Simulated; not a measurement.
```xyz
10
Lattice="3.091 0.000 0.000 -1.546 2.677 0.000 0.000 0.000 30.767" Properties=species:S:1:pos:R:3 subject="Stack of Ti2CCl2 MXene under Ti2CO2 MXene, unshifted in a perpendicular field" method="plane-wave DFT, PBE-D3(BJ), built-in PAW (and 2 further levels or steps)" program="unnamed code" settings_of_one_run="cutoff 420 eV, 18×18×1 k-mesh, smearing width 0.02585 eV, 2 layers, stack of Ti2CCl2 MXene under Ti2CO2 MXene, unshifted" cost="11 runs, 7.7 min in all on 4 threads of Intel Xeon Platinum 8375C at 2.90GHz (Ice Lake), shared host (the runs of this entry)" notes="The program’s warnings: xc potential rough in thin density. There is no gap over 0.03 eV, with or without the field. The first relaxation ran with spin and lost its moment, and the later runs have none; other magnetic states were not tried. The MXene’s terminations sit over the metal atoms of its far layer; the site over carbon or nitrogen, which some compounds prefer, was not run." gap_without_field="none" work_function_upper_face="5.32 eV" step_between_the_vacuum_levels="0.976 eV" equivalent_conductor_thickness_atoms_held="14.0 Å" equivalent_conductor_thickness_atoms_relaxed="14.4 Å"
Cl    0.000    1.785    9.000
Ti    1.546    0.892   10.707
C     0.000    0.000   11.822
Ti    0.000    1.785   12.944
Cl    1.546    0.892   14.631
O     0.000    1.785   17.426
Ti    1.546    0.892   18.313
C     0.000    0.000   19.596
Ti    0.000    1.785   20.891
O     1.546    0.892   21.767
```

[Logs are printed without paths, hosts, clocks, repeated set-up lines and the standing remarks that a program may print on its own settings, such as how far it seeks lower states.]

[Hosts, paths, dates, database ids (printed as entryN), source tags and the programs' standing remarks are cut or masked in the printed files.]

[Maps of the electrostatic potential energy from the program leave out the sawtooth potential of an applied field or a dipole correction, so their vacuum need not be flat; planar profiles and work functions include it.]
